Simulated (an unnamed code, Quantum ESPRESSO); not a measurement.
# Thickness dependence of 2H-CrTe2, part 5 of 9

Wanted: polarisability and band edges of 2H-CrTe2, layer by layer.

Quantum ESPRESSO 7.5; plane-wave DFT, PBE, GBRV ultrasoft pseudopotentials; geometry by the unnamed code with PAW datasets.

So far. Step 6 (Potential by pp.x, 1 layer): The slope in the vacuum is 0.100 eV/Å for an applied 0.10 V/Å, as it should be. Step 7 (Bands along a path, 1 layer: no field): Along this path the valence top lies at K and the conduction bottom at K.

## 12. Self-consistent run, 2 layers: field 0.1 V/Å

Contents of n2.f1.in:

```
&control
  prefix = 'n2.f1'
  outdir = './out'
  pseudo_dir = './pseudo'
  calculation = 'scf'
  tprnfor = .true.
  tefield = .true.
  dipfield = .true.
/
&system
  ibrav = 0
  nat = 6
  ntyp = 2
  ecutwfc = 40
  ecutrho = 200
  occupations = 'smearing'
  smearing = 'fd'
  degauss = 0.004
  edir = 3
  emaxpos = 0.97
  eopreg = 0.04
  eamp = 0.00194469
  nbnd = 30
/
&electrons
  conv_thr = 1e-09
  mixing_beta = 0.4
  electron_maxstep = 120
  mixing_mode = 'plain'
  startingpot = 'file'
/
ATOMIC_SPECIES
  Te  127.6000  te_pbe_v1.uspp.F.UPF
  Cr  51.9961  cr_pbe_v1.5.uspp.F.UPF
CELL_PARAMETERS angstrom
  3.49114354740235 0.00000000000000 0.00000000000000
  -1.74557177370117 3.02341900030856 -0.00000000000000
  0.00000000000000 0.00000000000000 26.61075399620000
ATOMIC_POSITIONS crystal
  Te  0.333333333333 0.666666666667 0.310707370263
  Cr  -0.000000000000 -0.000000000000 0.375017988046
  Te  0.333333333333 0.666666666667 0.439304119422
  Te  -0.000000000000 -0.000000000000 0.560695878710
  Cr  0.333333333333 0.666666666667 0.624981997737
  Te  -0.000000000000 -0.000000000000 0.689292645821
K_POINTS automatic
  12 12 1 0 0 0
```

Launch:

```bash
$ cp -r out/n2.f0.save out/n2.f1.save
$ OMP_NUM_THREADS=1 mpirun -n 4 pw.x -nk 4 -in n2.f1.in > n2.f1.out
```

Log:

```text
[banner, memory and clock lines left out]
Program PWSCF v.7.5 starts
[...]
number of electrons       =        52.00
     number of Kohn-Sham states=           30
     kinetic-energy cutoff     =      40.0000  Ry
     charge density cutoff     =     200.0000  Ry
[...]
number of k points=    74  Fermi-Dirac smearing, width (Ry)=  0.0040
[...]
Dense  grid:    90485 G-vectors     FFT dimensions: (  30,  30, 240)
[...]
The initial density is read from file :
[...]
negative rho (up, down):  5.523E-03 0.000E+00
[...]
Starting wfcs are   36 randomized atomic wfcs
[...]
negative rho (up, down):  5.541E-03 0.000E+00
[...]
estimated scf accuracy    <       0.26706399 Ry
[...]
negative rho (up, down):  5.443E-03 0.000E+00
[...]
estimated scf accuracy    <     443.21123521 Ry
[...]
negative rho (up, down):  5.454E-03 0.000E+00
[...]
estimated scf accuracy    <       0.05105529 Ry
[...]
negative rho (up, down):  5.448E-03 0.000E+00
[...]
estimated scf accuracy    <       0.03386545 Ry
[...]
negative rho (up, down):  5.444E-03 0.000E+00
[...]
estimated scf accuracy    <       0.01634499 Ry
[...]
negative rho (up, down):  5.448E-03 0.000E+00
[...]
estimated scf accuracy    <       0.01515676 Ry
[...]
negative rho (up, down):  5.449E-03 0.000E+00
[...]
estimated scf accuracy    <       0.01243828 Ry
[...]
negative rho (up, down):  5.449E-03 0.000E+00
[...]
estimated scf accuracy    <       0.00923049 Ry
[...]
negative rho (up, down):  5.449E-03 0.000E+00
[...]
estimated scf accuracy    <       0.00773817 Ry
[...]
negative rho (up, down):  5.464E-03 0.000E+00
[...]
estimated scf accuracy    <       0.00624099 Ry
[...]
negative rho (up, down):  5.501E-03 0.000E+00
[...]
estimated scf accuracy    <       0.00093308 Ry
[...]
negative rho (up, down):  5.495E-03 0.000E+00
[...]
estimated scf accuracy    <       0.00013122 Ry
[...]
negative rho (up, down):  5.499E-03 0.000E+00
[...]
estimated scf accuracy    <       0.00007796 Ry
[...]
negative rho (up, down):  5.517E-03 0.000E+00
[...]
estimated scf accuracy    <       0.00005525 Ry
[...]
negative rho (up, down):  5.518E-03 0.000E+00
[...]
estimated scf accuracy    <       0.00005039 Ry
[...]
negative rho (up, down):  5.521E-03 0.000E+00
[...]
estimated scf accuracy    <       0.00001358 Ry
[...]
negative rho (up, down):  5.521E-03 0.000E+00
[...]
estimated scf accuracy    <       0.00000130 Ry
[...]
negative rho (up, down):  5.522E-03 0.000E+00
[...]
estimated scf accuracy    <       0.00000045 Ry
[...]
negative rho (up, down):  5.523E-03 0.000E+00
[...]
estimated scf accuracy    <       0.00000018 Ry
[...]
negative rho (up, down):  5.523E-03 0.000E+00
[...]
estimated scf accuracy    <       0.00000001 Ry
[...]
negative rho (up, down):  5.523E-03 0.000E+00
[...]
estimated scf accuracy    <          3.2E-09 Ry
[...]
negative rho (up, down):  5.523E-03 0.000E+00
[...]
estimated scf accuracy    <          2.8E-09 Ry
[...]
negative rho (up, down):  5.523E-03 0.000E+00
[...]
Computed dipole along edir(3) :
        Dipole                0.1379 Ry au,          0.3505 Debye
        Dipole field          0.0009 Ry au,
        E field amplitude [Ha a.u.]:  1.9447E-03
        Potential amp.        0.0995 Ry
        Total length         48.2756 bohr
[...]
the Fermi energy is     2.6030 ev
!    total energy              =    -457.00371513 Ry
     estimated scf accuracy    <          4.1E-10 Ry
     smearing contrib. (-TS)   =      -0.00025798 Ry
     internal energy E=F+TS    =    -457.00345716 Ry
[...]
one-electron contribution =   -2465.10346016 Ry
     hartree contribution      =    1239.27939981 Ry
     xc contribution           =    -102.78109066 Ry
     ewald contribution        =     871.60210414 Ry
     electric field correction =      -0.00041029 Ry
     convergence has been achieved in  23 iterations
     negative rho (up, down):  5.523E-03 0.000E+00
[...]
Total force =     0.008693     Total SCF correction =     0.000063
[...]
```

Numbers from this step:

- free energy: -6217.8523 eV
- energy at zero smearing: -6217.8505 eV
- Fermi energy: 2.603 eV
- dipole along the normal: 0.07297 e·Å
- valence top, on the run's zero: 2.504 eV
- conduction bottom, on the run's zero: 2.755 eV
- gap by band count: 0.2516 eV

## 13. Electrostatic potential, 2 layers

Contents of n2.f1.pot.in:

```
&inputpp
  prefix = 'n2.f1'
  outdir = './out'
  filplot = 'n2.f1.pot.dat'
  plot_num = 11
/
```

Launch:

```bash
$ OMP_NUM_THREADS=1 mpirun -n 4 pp.x -in n2.f1.pot.in > n2.f1.pot.out
```

Read from the output:

| Quantity | Value |
| --- | --- |
| slope of the potential above | 0.1001 eV/Å |
| upper vacuum line continued to the top atoms, over the valence top | 4.444 eV |
| slope of the potential below | 0.09989 eV/Å |
| lower vacuum line continued to the bottom atoms, over the valence top | 4.687 eV |

The slope in the vacuum is 0.100 eV/Å for an applied 0.10 V/Å, as it should be.

(Part 5 of 9 ends here.)

[Logs are printed without paths, hosts, clocks, repeated set-up lines and the standing remarks that a program may print on its own settings, such as how far it seeks lower states.]

[Hosts, paths, dates, database ids (printed as entryN), source tags and the programs' standing remarks are cut or masked in the printed files.]

[Maps of the electrostatic potential energy from the unnamed code leave out the sawtooth potential of an applied field or a dipole correction, so their vacuum need not be flat; planar profiles and work functions include it.]
